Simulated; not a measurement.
# ScB (built on the sites of a database entry of LaIn): cost and accuracy of phonon frequencies

Wanted: the same phonon run on ScB (built on the sites of a database entry of LaIn) at several levels of theory.

Calculated with an electronic-structure code; DFT PBEsol, scalar-relativistic, plane waves, PAW, in the first sound run; inputs show where later runs differ.

The structure was built from a prototype and need not be the compound's stable phase.

## (1) The starting structure

It takes space group Pm-3m (No. 221, cubic). Conventional cell: a = 3.232 Å, b = 3.232 Å, c = 3.232 Å, α = 90.00°, β = 90.00°, γ = 90.00°. Nearest to Sc lie 8 B at 2.80 Å. Nearest to B lie 8 Sc at 2.80 Å. Farther neighbours are not listed.

Coordinates:

```cif
data_structure
_symmetry_space_group_name_H-M 'Pm-3m'
_symmetry_Int_Tables_number 221
_cell_length_a 3.2316
_cell_length_b 3.2316
_cell_length_c 3.2316
_cell_angle_alpha 90.000
_cell_angle_beta 90.000
_cell_angle_gamma 90.000
_cell_volume 33.75
loop_
_atom_site_label
_atom_site_type_symbol
_atom_site_symmetry_multiplicity
_atom_site_Wyckoff_symbol
_atom_site_fract_x
_atom_site_fract_y
_atom_site_fract_z
_atom_site_occupancy
Sc1 Sc 1 b 0.50000 0.50000 0.50000 1
B1 B 1 a 0.00000 0.00000 0.00000 1
```

## (2) Coarse relaxation

The start is far from rest, so a relaxation with loose tolerances brings it close first.

The input, input.yaml:

```yaml
crystal:
  lattice:
    - [3.23161, 0.0, 0.0]
    - [0.0, 3.23161, 0.0]
    - [0.0, 0.0, 3.23161]
  atoms:
    - { symbol: Sc, position: [0.5, 0.5, 0.5] }
    - { symbol: B, position: [0.0, 0.0, 0.0] }
kpoints:
  mp_grid: { grid: [6, 6, 6] }
hamiltonian:
  xc: pbesol
scf:
  occupations: { method: gaussian, width: 0.1 }
output:
  forces: true
  stress: true
  eigenvalues: true
relax:
  adjacent_minimum: "off"
  f_tol: 0.05
  max_steps: 80
  cell: { stress_tol: 0.5 }
```

Command:

```bash
> dft run input.yaml --threads 8 --pin off --max-ram 14336MiB --backend cpu --events-out ev --progress --plain --runs-dir out
```

Numbers of over 12 decimals in the logs are rounded to 6 here.

The program printed:

```text
The last accepted step is kept in <dir> (removed where the run ends without a failure and the disk answers)
Engine: dft, aarch64-unknown-linux-gnu
Pseudopotentials: kind: paw
Pseudopotential: Sc, paw, valence charge 11, recommended cutoff 420 eV (normal), Sc.paw
Pseudopotential: B, paw, valence charge 3, recommended cutoff 420 eV (normal), B.paw
Functional definition: PBEsol
  exchange = pbesol_x
[...]
--- Relaxed structure (5 steps of the walk, 5 accepted, 1 SCFs on fresh bases) ---
  F+E_penalty+E_count = -2264.10052757 eV   max|allowed force component| = 3.714e-30 eV/Å   (the final SCF, on the basis selected at the relaxed cell)
  cell:  # Å, volume = 25.2272 Å³
    - [2.932851, 0, 0]
    - [0, 2.932851, 0]
    - [0, 0, 2.932851]
  atoms:
    - { symbol: Sc, position: [0.5, 0.5, 0.5] }
    - { symbol: B, position: [0, 0, 0] }
[key lines of the parts left out:]
SCF converged after 5 iterations
Free energy (F): -2264.100528 eV
Fermi energy:    12.352708 eV
P = ⅓ Tr σ = -0.0655 GPa (-0.655 kbar)
```

Wall time 1.1 s (8 threads of Arm Neoverse V2, shared host); peak memory 0.31 GiB; 4.6 s of CPU time.

Step by step:

| step | energy less that of the first step (eV) | largest force component (eV/Å) | pressure (GPa) | volume (Å³) |
| --- | --- | --- | --- | --- |
| 1 | 0.0000 | 0.0000 | -21.51 | 33.75 |
| 2 | -0.5466 | 0.0000 | -14.30 | 29.05 |
| 3 | -0.7371 | 0.0000 | 2.30 | 24.81 |
| 4 | -0.7397 | 0.0000 | -0.50 | 25.32 |
| 5 | -0.7399 | 0.0000 | -0.01 | 25.23 |
| 6* | -0.7384 | 0.0000 | -0.07 | 25.23 |

Relaxation steps marked * repeat the geometry before them on a plane-wave basis chosen anew for their cell, so energy and pressure can jump there.

Forces are held to the 48 operations that the run works with; a distortion that breaks them can't arise in this run.

| conventional cell, symmetrised | before | after | change |
| --- | --- | --- | --- |
| a (Å) | 3.232 | 2.933 | -9.2 % |
| b (Å) | 3.232 | 2.933 | -9.2 % |
| c (Å) | 3.232 | 2.933 | -9.2 % |
| volume (Å³/atom) | 16.87 | 12.61 | -25.2 % |

The relaxed structure:

```
Sc B
1.0
     2.93285    0.00000    0.00000
     0.00000    2.93285    0.00000
     0.00000    0.00000    2.93285
Sc B
1 1
Direct
  0.50000 0.50000 0.50000
  0.00000 0.00000 0.00000
```

This step gave:

```yaml
pressure: -0.06553 GPa
volume_per_atom: 12.61 Å³
gap_on_the_k_mesh: 0 eV
```

In this step the volume went from 16.87 to 12.61 Å³/atom.

## (3) Bringing the structure to rest

Harmonic phonons are second derivatives at a point where the forces vanish, and they are wanted at zero stress, so atoms and cell are relaxed first.

The input, input.yaml:

```yaml
crystal:
  lattice:
    - [2.9328507356, 0.0, 0.0]
    - [0.0, 2.9328507356, 0.0]
    - [0.0, 0.0, 2.9328507356]
  atoms:
    - { symbol: Sc, position: [0.5, 0.5, 0.5] }
    - { symbol: B, position: [0.0, 0.0, 0.0] }
kpoints:
  mp_grid: { grid: [14, 14, 14] }
hamiltonian:
  xc: pbesol
scf:
  occupations: { method: gaussian, width: 0.1 }
output:
  forces: true
  stress: true
  eigenvalues: true
  write_density: true
  write_potential: true
  elf: true
  volumetric_format: npy
relax:
  adjacent_minimum: "off"
  f_tol: 0.005
  max_steps: 80
  cell: { stress_tol: 0.05 }
```

The program printed:

```text
[...]
Crystal: 2 atoms, lattice volume = 25.227 Å³
Basis set: ecut = 420 eV, 485 PW (Γ), exchange–correlation on 40×40×40 points (8 copies of the dense FFT grid, shifted against one another)
Bands: 11, of which v1, the nominal top of the filled ones, is band 7 counted from 1 (6 counted from 0)
Symmetry: 48 space group operations
[...]
k-points: 120 of 2744
[...]
SCF iter   1: F=—  HF=-2264.121465 eV  |F-HF|=—  |Δ(HF+E_count)|=         —  Δρ=1.25e-2  dr2=7.21e-2  ethr=1.77e-3  ⟨swp⟩=4.0  Hψ=6554  notcnv=0
[...]
SCF iter   6: F=-2264.103176 eV  HF=-2264.103176 eV  |F-HF|=5.96e-11  |Δ(HF+E_count)|=   5.10e-9  Δρ=1.25e-6  dr2=1.14e-10  ethr=5.08e-11  ⟨swp⟩=4.0  Hψ=5773  notcnv=0
SCF 1 converged in 6 iterations: F = -2264.103176 eV  dr2 = 1.14e-10
[...]
relax step   1: F+E_penalty+E_count = -2264.10317606 eV  Δ(F+E_penalty+E_count) = +0.000e0 eV  max|allowed force component| = 9.351e-30 eV/Å  Δτ_max = 0.0000 Å  P = +0.009 GPa  Ω = 25.227 Å³  (6 SCF iters, dr2 threshold 1.00e-7 eV, accepted)
[...]
SCF iter   7: F=-2264.103176 eV  HF=-2264.103176 eV  |F-HF|=4.55e-13  |Δ(HF+E_count)|=  4.55e-13  Δρ=1.75e-9  dr2=3.38e-16  ethr=1.00e-12  ⟨swp⟩=2.0  Hψ=3772  notcnv=0
SCF 2 converged in 7 iterations: F = -2264.103176 eV  dr2 = 3.38e-16
relax step   2: F+E_penalty+E_count = -2264.10317606 eV  Δ(F+E_penalty+E_count) = -2.319e-11 eV  max|allowed force component| = 4.051e-29 eV/Å  Δτ_max = 0.0000 Å  P = +0.009 GPa  Ω = 25.227 Å³  stress off target by 8.86e-3 GPa  SCF on the basis re-selected at this cell (its energy is not comparable with the rows above)  (7 SCF iters)
basis re-selected at this cell: Δ(F+E_penalty+E_count) = -2.319e-11 eV, ΔP = +0.000 GPa vs the last step (what re-selecting the basis moved, of the pressure what is left beyond the Pulay correction that the steps carried, after the strain that the cell walked since its last selection, with what the two solves' SCF thresholds leave and, on support functions, any second-order correction that the steps lacked; it is no  [...]
SCF converged after 7 iterations
Free energy (F): -2264.103176 eV
[...]
Internal energy: -2264.100773 eV  (E = F + TS)
E sigma→0 (E₀):  -2264.101974 eV
Entropy (-TS):   -0.002403 eV (-1.202 meV/atom)
Fermi energy:    12.297289 eV
[...]
--- Stress (GPa, compression-positive) ---
        0.008856      -0.000000       0.000000
       -0.000000       0.008856       0.000000
        0.000000       0.000000       0.008856
  P = ⅓ Tr σ = 0.0089 GPa (0.089 kbar)
--- Band table (eV; the first three rows and the last of 120) ---
  k-point 0: bands = [... 3 lower, -14.9119, 2.4622, 11.7218, 11.7218, 15.1048, 15.1048, 15.1048, 16.5316]
  k-point 1: bands = [... 3 lower, -14.9086, 2.5556, 11.6196, 11.7624, 14.8231, 14.8231, 15.0745, 16.5436]
  k-point 2: bands = [... 3 lower, -14.8996, 2.8296, 11.2482, 11.8792, 14.2975, 14.2975, 15.1274, 16.5771]
  k-point 119: bands = [... 3 lower, -15.3514, 8.4386, 8.4386, 8.4386, 9.9536, 17.8924, 17.8924, 19.5355]
--- Relaxed structure (1 steps of the walk, 1 accepted, 1 SCFs on fresh bases) ---
[...]
cell:  # Å, volume = 25.2272 Å³
    - [2.9328507356, 0.0, 0.0]
    - [0.0, 2.9328507356, 0.0]
    - [0.0, 0.0, 2.9328507356]
  atoms:
    - { symbol: Sc, position: [0.5, 0.5, 0.5] }
    - { symbol: B, position: [0.0, 0.0, 0.0] }
```

Wall time 0.84 s (8 threads); peak memory 0.35 GiB; 4.3 s of CPU time.

Little changed from the start: no atom moved by 0.005 Å and no cell edge by 0.1 %.

Numbers from this step:

```yaml
pressure: 0.008856 GPa
```

Electrostatic potential energy in the ac plane at fractional y = 0.000, with atoms of B within 0.2 Å of it. With pseudopotentials it is smooth inside the atoms' cores, unlike the true potential.

Values in eV, 15 rows by 15 columns:
```
-48 -48 -33 -10   6  11  14  15  15  14  11   6 -10 -33 -48
-38 -33 -18  -1   9  12  14  14  14  14  12   9  -1 -18 -33
-13 -10  -1   7  10  12  13  14  14  13  12  10   7  -1 -10
  5   6   9  10  12  12  13  13  13  13  12  12  10   9   6
 11  11  12  12  12  12  12  12  12  12  12  12  12  12  11
 14  14  14  13  13  12  11  10  10  11  12  13  13  14  14
 15  15  14  14  13  12  10  10  10  10  12  13  14  14  15
 15  15  14  14  13  12  10  10  10  10  12  13  14  14  15
 14  14  14  13  13  12  11  10  10  11  12  13  13  14  14
 11  11  12  12  12  12  12  12  12  12  12  12  12  12  11
  5   6   9  10  12  12  13  13  13  13  12  12  10   9   6
-13 -10  -1   7  10  12  13  14  14  13  12  10   7  -1 -10
-38 -33 -18  -1   9  12  14  14  14  14  12   9  -1 -18 -33
-48 -48 -33 -10   6  11  14  15  15  14  11   6 -10 -33 -48
-48 -48 -38 -13   5  11  14  15  15  14  11   5 -13 -38 -48
```
Columns run along a (2.9 Å; values clipped at the 3rd and 97th percentile), rows up along c (2.9 Å). Atoms in or near the plane, at fractional coordinates: B at (0.00, 0.00).

ELF in the ac plane at fractional y = 0.000, with atoms of B within 0.2 Å of it. It is the smooth field of the valence electrons, not physical close to the nuclei.

Ten even steps from '0' (0.01) to '9' (0.76):
```
004899877899840
247999877899974
789998655689998
999986444468999
999864322346899
888643211234688
877542111124577
877542111124577
888643211234688
999864322346899
999986444468999
789998655689998
247999877899974
004899877899840
002799888899720
```
Columns run along a (2.9 Å), rows up along c (2.9 Å). Atoms in or near the plane, at fractional coordinates: B at (0.00, 0.00).

Valence density in the ac plane at fractional y = 0.000, with atoms of B within 0.2 Å of it. It is the smooth field of the valence electrons, not physical close to the nuclei.

Ten even steps from '0' (0.14 e/Å³) to '9' (0.62 e/Å³):
```
579963211236997
999753211235799
997542111124579
665421100112456
433211000011233
222110000001122
111100000000111
111100000000111
222110000001122
433211000011233
665421100112456
997542111124579
999753211235799
579963211236997
259964211246995
```
Columns run along a (2.9 Å), rows up along c (2.9 Å). Atoms in or near the plane, at fractional coordinates: B at (0.00, 0.00).

In this step the volume went from 12.61 to 12.61 Å³/atom.

## (4) Relaxing to small forces for the phonons

Phonons need a cell at rest on their own settings, so the relaxation is repeated with tight tolerances on forces and stress, using the mesh and the filling of the phonon run that follows.

input.yaml, the sections that differ from step 3:

```yaml
kpoints:
  mp_grid: { grid: [16, 16, 16] }
scf:
  occupations: { method: methfessel_paxton, width: 0.2 }
output:
  forces: true
  stress: true
  eigenvalues: true
relax:
  adjacent_minimum: "off"
  f_tol: 0.001
  max_steps: 60
  cell: { stress_tol: 0.01 }
# crystal, hamiltonian: as in step 3
```

The program printed:

```text
[...]
Crystal: 2 atoms, lattice volume = 25.227 Å³
Basis set: ecut = 420 eV, 485 PW (Γ), exchange–correlation on 40×40×40 points (8 copies of the dense FFT grid, shifted against one another)
Bands: 11, of which v1, the nominal top of the filled ones, is band 7 counted from 1 (6 counted from 0)
Symmetry: 48 space group operations
[...]
k-points: 165 of 4096
[...]
k-point 164: bands = [... 3 lower, -15.3559, 8.4377, 8.4377, 8.4377, 9.9535, 17.8874, 17.8874, 19.5321]
--- Relaxed structure (2 steps of the walk, 2 accepted, 1 SCFs on fresh bases) ---
[...]
cell:  # Å, volume = 25.2307 Å³
    - [2.932985, 0, 0.0]
    - [0, 2.932985, 0]
    - [0.0, 0, 2.932985]
  atoms:
    - { symbol: Sc, position: [0.500000, 0.500000, 0.500000] }
    - { symbol: B, position: [0.0, 0.0, 0] }
[key lines of the parts left out:]
SCF converged after 4 iterations
Free energy (F): -2264.101279 eV
Fermi energy:    12.274548 eV
P = ⅓ Tr σ = -0.0048 GPa (-0.048 kbar)
```

The job ended after 1.2 s (8 threads; peak memory 0.38 GiB).

Little changed from the start: no atom moved by 0.005 Å and no cell edge by 0.1 %.

This step gave:

```
pressure        : -0.004791 GPa
volume per atom : 12.62 Å³
```

The forces vanish by symmetry and the pressure is -0.005 GPa, within the tolerances set. The cell now holds 12.62 Å³/atom.

(Continued in part 2 of 3.)

[Logs are printed without paths, hosts, clocks, repeated set-up lines and the standing remarks that a program may print on its own settings, such as how far it seeks lower states.]

[Hosts, paths, dates, database ids (printed as entryN), source tags and the programs' standing remarks are cut or masked in the printed files.]
